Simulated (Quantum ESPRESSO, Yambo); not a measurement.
# GeS (puckered monolayer (GeS type)): G0W0 with Yambo, start to end, part 2 of 3

Aim: the G0W0 gap of GeS (puckered monolayer (GeS type)) on PBE, step by step.

Quantum ESPRESSO 7.5 and Yambo 5.3.0; PBE and many-body steps on it, plane waves. Known limits of the many-body steps: not at the basis limit; no spin-orbit coupling.

So far. Step 2 (Ground state): The gap is indirect, with the least direct gap 0.17 eV higher. Step 3 (Bands along the symmetry lines): The gap is 1.752 eV, +0.006 eV from the run before at this level.

## (4) Empty states on the mesh, 4×6×1 mesh, 92 bands

Level of this step: DFT, PBE, plane waves, norm-conserving pseudopotentials (Quantum ESPRESSO).

The sums over transitions need many empty states on a uniform mesh; this step solves for them.

File pw.in:

```
&control
  calculation = 'nscf'
  prefix = 'x'
  outdir = 'o'
  pseudo_dir = 'pseudo'
/
&system
  ibrav = 0
  nat = 4
  ntyp = 2
  ecutwfc = 116.0
  nbnd = 92
  force_symmorphic = .true.
/
&electrons
  conv_thr = 1e-9
  electron_maxstep = 80
  diago_full_acc = .true.
  diago_thr_init = 5e-6
/
ATOMIC_SPECIES
  Ge 72.63 Ge.upf
  S 32.06 S.upf
CELL_PARAMETERS angstrom
  4.4582993760 0.0000000000 0.0000000000
  0.0000000000 3.6641694970 0.0000000000
  0.0000000000 0.0000000000 14.0000000000
ATOMIC_POSITIONS crystal
  Ge 0.1156622852 0.0000000000 0.5912362646
  S 0.4843377147 0.5000000000 0.5766556336
  Ge 0.6156622852 0.5000000000 0.4087631292
  S -0.0156622852 0.0000000000 0.4233437602
K_POINTS automatic
  4 6 1 0 0 0
```

Launch:

```sh
$ OMP_NUM_THREADS=1 mpirun -n 8 pw.x -nk 4 -in pw.in > pw.out
```

The log of the run:

```text
[banner, memory and clock lines left out]
Program PWSCF v.7.5 starts

     Atomic positions and unit cell read from directory:
     o/x.save/

     Message from routine setup:
     using ibrav=0 with symmetry is DISCOURAGED, use correct ibrav instead

     bravais-lattice index     =            0
     lattice parameter (alat)  =       8.4250  a.u.
     unit-cell volume          =    1543.3677 (a.u.)^3
     number of atoms/cell      =            4
     number of atomic types    =            2
     number of electrons       =        56.00
     number of Kohn-Sham states=           92
     kinetic-energy cutoff     =     116.0000  Ry
     charge density cutoff     =     464.0000  Ry
     Exchange-correlation= PBE
                           (   1   4   3   4   0   0   0)

     celldm(1)=   8.424965  celldm(2)=   0.000000  celldm(3)=   0.000000
     celldm(4)=   0.000000  celldm(5)=   0.000000  celldm(6)=   0.000000

     crystal axes: (cart. coord. in units of alat)
               a(1) = (   1.000000   0.000000   0.000000 )
               a(2) = (   0.000000   0.821876   0.000000 )
               a(3) = (   0.000000   0.000000   3.140211 )

     reciprocal axes: (cart. coord. in units 2 pi/alat)
               b(1) = (  1.000000  0.000000  0.000000 )
               b(2) = (  0.000000  1.216728  0.000000 )
               b(3) = (  0.000000  0.000000  0.318450 )
     Pseudo is Norm-conserving + core correction, Zval = 22.0
     Generated using ONCVPSP code by D. R. Hamann
     Using radial grid of 1560 points,  6 beta functions with:
     Pseudo is Norm-conserving + core correction, Zval =  6.0
     Generated using ONCVPSP code by D. R. Hamann
     Using radial grid of 1146 points,  6 beta functions with:
     Ge               22.00    72.63000     Ge( 1.00)
     S                 6.00    32.06000     S ( 1.00)

      2 Sym. Ops. (no inversion) found

   Cartesian axes

     site n.     atom                  positions (alat units)
         1        Ge     tau(   1) = (   0.1156623   0.0000000   1.8566065  )
         2        S      tau(   2) = (   0.4843377   0.4109380   1.8108203  )
         3        Ge     tau(   3) = (   0.6156623   0.4109380   1.2836024  )
         4        S      tau(   4) = (  -0.0156623   0.0000000   1.3293887  )

     number of k points=    12
                       cart. coord. in units 2pi/alat
        k(    1) = (   0.0000000   0.0000000   0.0000000), wk =   0.0833333
        k(    2) = (   0.0000000   0.2027881   0.0000000), wk =   0.1666667
        k(    3) = (   0.0000000   0.4055762   0.0000000), wk =   0.1666667
[...]
k(   11) = (  -0.5000000   0.4055762   0.0000000), wk =   0.1666667
        k(   12) = (  -0.5000000  -0.6083642   0.0000000), wk =   0.0833333

     Dense  grid:   260591 G-vectors     FFT dimensions: (  60,  48, 192)

     The potential is recalculated from file :
     o/x.save/charge-density

     Starting wfcs are   34 randomized atomic wfcs +   58 random wfcs

     Band Structure Calculation

     End of band structure calculation

          k = 0.0000 0.0000 0.0000 ( 32589 PWs)   bands (ev):

  -163.5367-163.5366-110.6881-110.6881-110.6881-110.6880-110.6322-110.6321
   -24.4276 -24.4217 -24.4207 -24.4179 -24.3812 -24.3715 -24.3671 -24.3630
   -24.3529 -24.3476 -14.2022 -12.5178  -7.7769  -5.1517  -4.4065  -3.6753
    -3.0859  -1.7602  -1.7532  -0.3306   1.5857   2.6713   3.2719   4.0813
[...]
23.6865  23.7837  23.9396  24.2597

          k = 0.0000 0.2028 0.0000 ( 32542 PWs)   bands (ev):

  -163.5367-163.5366-110.6881-110.6881-110.6881-110.6880-110.6322-110.6321
[...]
23.5594  24.0197  24.0896  24.2342

          k = 0.0000 0.4056 0.0000 ( 32620 PWs)   bands (ev):

  -163.5367-163.5366-110.6881-110.6881-110.6881-110.6880-110.6322-110.6321
[...]
18.8442  19.0751  19.1051  19.5227  19.9720  20.1438  20.7102  20.8113
    21.1434  21.4243  21.9901  22.2047  22.5032  22.6600  23.1383  23.2537
    23.4277  23.4406  23.9383  24.2085

          k = 0.0000-0.6084 0.0000 ( 32620 PWs)   bands (ev):

     [... further k-points ...]

     highest occupied, lowest unoccupied level (ev):    -0.3306    1.5439

     XML data file, pseudopotentials, collected wavefunctions
```

Elapsed: 35 s, on 8 MPI ranks of Intel Xeon 6975P-C (Granite Rapids), shared host; peak memory 1.8 GiB; 4.7 min of CPU time.

Numbers from this step:

```yaml
gap: 1.875 eV
k_of_the_valence_top: 0, 0, 0
k_of_the_conduction_bottom: 0, 0.3333, 0
least_direct_gap: 1.916 eV
k_points_computed: 12
lowest_point_of_the_top_converged_band_above_the_valence_top: 23.79 eV
```

On this mesh the gap is 1.875 eV. The earlier step found 1.746 eV, so this mesh misses an edge.

## (5) Conversion and set-up

This step: Yambo 5.3.0; conversion and set-up on PBE, plane waves, norm-conserving pseudopotentials.

The states are converted to the many-body program's format and the q mesh is built.

Launch:

```sh
$ (cd o/x.save; p2y > p2y.log; mv SAVE ../..); yambo > setup.log
```

The log of the run:

```text
 Yambo, version 5.3.0

 [02] CORE Variables Setup
 =========================

  [02.01] Unit cells
  ==================

  Cell kind             :  Unknown
  Atoms in the cell     :  Ge  S
  number of Ge atoms    :  2
  number of S  atoms    :  2

  List of atomic masses
  Mass of Ge    :  72.63000
  Mass of S     :  32.06000

  List of atomic coordinates    : [cc]
  Ge1       :   0.97445   0.00000  15.64184  order 1
  Ge2       :   5.18693   3.46214  10.81431  order 3
  S1       :   4.08053   3.46214  15.25610  order 2
  S2       :  -0.13195   0.00000  11.20005  order 4

  Alat factors          :   8.42496   6.92428  26.45617 [a.u.]
  Direct lattice volume :   1543.37    [a.u.]
  Direct lattice vectors:  A[ 1 ]  A[ 2 ]  A[ 3 ]
   A[ 1 ]:  1.000000  0.000000  0.000000  [iru]
   8.424965  0.000000  0.000000  [cc]
   A[ 2 ]:  0.000000  1.000000  0.000000  [iru]
   0.000000  6.924277  0.000000  [cc]
   A[ 3 ]:  0.000000  0.000000  1.000000  [iru]
    0.00000   0.00000  26.45617  [cc]

  Recip. lattice volume :  0.160720 [a.u.]
  Recip. lattice vectors:  B[ 1 ]  B[ 2 ]  B[ 3 ]
   B[ 1 ]:  1.000000  0.000000  0.000000  [iku]
   0.745782  0.000000  0.000000  [cc]
   B[ 2 ]:  0.000000  1.000000  0.000000  [iku]
   0.000000  0.907414  0.000000  [cc]
   B[ 3 ]:  0.000000  0.000000  1.000000  [iku]
   0.000000  0.000000  0.237494  [cc]

  [02.02] Symmetries
  ==================

  Inversion symmetry    : yes
  Spatial inversion     : no
  Inversion index       :  3
  K-space Time-reversal : yes
  Magnetic symmetries   : no
  Time-reversal derived K-space symmetries:   3   4
  Group table correct   : yes
  Symmetries units      :  [cc]

   [S 1]:  1.000000  0.000000  0.000000  0.000000  1.000000  0.000000  0.000000  0.000000  1.000000
   [S 2]:  1.000000  0.000000  0.000000  0.000000 -1.000000  0.000000  0.000000  0.000000  1.000000
   [S*3]: -1.000000 -0.000000 -0.000000 -0.000000 -1.000000 -0.000000 -0.000000 -0.000000 -1.000000
   [S*4]: -1.000000 -0.000000 -0.000000 -0.000000  1.000000 -0.000000 -0.000000 -0.000000 -1.000000

  [02.03] Reciprocal space
  ========================

  nG shells         :   33981
  nG charge         :  260591
  nG WFs            :   38121
  nC WFs            :   32620
  G-vecs. in first 80 shells:  [ Number ]
    1   3   5   7   9  13  17  19  23
    25   29   33   37   41   43   51   55   63
    67   75   79   81   83   87   91   99  103
[...]
341   343   351   359   363   367   375   383
  ...
  Shell energy in first 80 shells:  [ mHa ]
[...]
2178.71      2216.61      2229.12      2284.34      2351.84      2376.12      2494.27      2494.71      2502.86
    2531.06      2539.34      2562.44      2615.66      2629.94      2662.06      2696.04      2756.67      2759.18
    2787.38      2820.17      2871.99      2905.97      2914.56      2917.29      2940.16      2942.76
  ...

  [02.04] K-grid lattice
[...]
WF components:   32542
  K [ 3]         [rlu]:  0.000000  0.333333  0.000000
         WF components:   32620
[...]
K [ 8]         [rlu]:  0.250000 -0.500000  0.000000
[...]
K [ 9]         [rlu]: -0.500000  0.000000  0.000000
[...]
K [10]         [rlu]: -0.500000  0.166667  0.000000
[...]
K [11]         [rlu]: -0.500000  0.333333  0.000000
         WF components:   32518
  K [12]         [rlu]: -0.500000 -0.500000  0.000000
         WF components:   32572

  [02.05] Energies & Occupations
  ==============================

  [X] === General ===
  [X] Electronic Temperature                        :  0.000000  0.000000 [eV K]
  [X] Bosonic    Temperature                        :  0.000000  0.000000 [eV K]
  [X] Finite Temperature mode                       : no
  [X] El. density                                   :  0.24486E+24 [cm-3]
  [X] Fermi Level                                   : -0.330641 [eV]

  [X] === Gaps and Widths ===
  [X] Conduction Band Min                           :  1.874564 [eV]
  [X] Valence Band Max                              :  0.000000 [eV]
  [X] Filled Bands                                  :  28
  [X] Empty Bands                                   :   29   92
  [X] Direct Gap                                    :  1.916338 [eV]
  [X] Direct Gap localized at k                     :  1
  [X] Indirect Gap                                  :  1.874564 [eV]
  [X] Indirect Gap between kpts                     :  1  3
  [X] Last valence band width                       :  1.086878 [eV]
  [X] 1st conduction band width                     :  1.756511 [eV]

  E @ K [ 1]:  [eV]
  -163.2060 -163.2060 -110.3575 -110.3574 -110.3574 -110.3574 -110.3015 -110.3015
[...]
occ @ K [ 1]
[...]
E @ K [ 2]:  [eV]
[...]
occ @ K [ 2]
[...]
E @ K [ 3]:  [eV]
[...]
occ @ K [ 3]
[...]
E @ K [ 8]:  [eV]
[...]
occ @ K [ 8]
[...]
E @ K [ 9]:  [eV]
[...]
occ @ K [ 9]
[...]
E @ K [10]:  [eV]
[...]
occ @ K [10]
[...]
E @ K [11]:  [eV]
[...]
occ @ K [11]
[...]
E @ K [12]:  [eV]
[...]
occ @ K [12]
[...]
0.000000  0.000000  0.000000  0.000000  0.000000  0.000000  0.000000  0.000000
   0.000000  0.000000  0.000000  0.000000  0.000000  0.000000  0.000000  0.000000

 [03] Transferred momenta grid and indexing
 ==========================================

 IBZ Q-points                                      :  12
 BZ  Q-points                                      :  24

 K/Q-points units:
 rlu = crystal or reduced units; cc = cartesian coordinates; iku = interal k-units

 Q [ 1]         [rlu]:  0.000000  0.000000  0.000000
 Q [ 2]         [rlu]:  0.000000  0.166667  0.000000
 Q [ 3]         [rlu]:  0.000000  0.333333  0.000000
[...]
Q [ 8]         [rlu]:  0.250000 -0.500000  0.000000
 Q [ 9]         [rlu]: -0.500000  0.000000  0.000000
 Q [10]         [rlu]: -0.500000  0.166667  0.000000
 Q [11]         [rlu]: -0.500000  0.333333  0.000000
 Q [12]         [rlu]: -0.500000 -0.500000  0.000000

  [03.01] X indexes
  =================

   [03.01.01] Sigma indexes
   ========================

 [06] Game Over & Game summary
```

(Continued in part 3 of 3.)

[Paths, hosts, dates, memory and timing lines, banners, echoed tables and standing remarks are left out of the program output.]

[Logs are printed without paths, hosts, clocks, repeated set-up lines and the standing remarks that a program may print on its own settings, such as how far it seeks lower states.]

[Runs of the session that timed out or met a known fault of the program may be left out.]

[Hosts, paths, dates, database ids (printed as entryN), source tags and the programs' standing remarks are cut or masked in the printed files.]
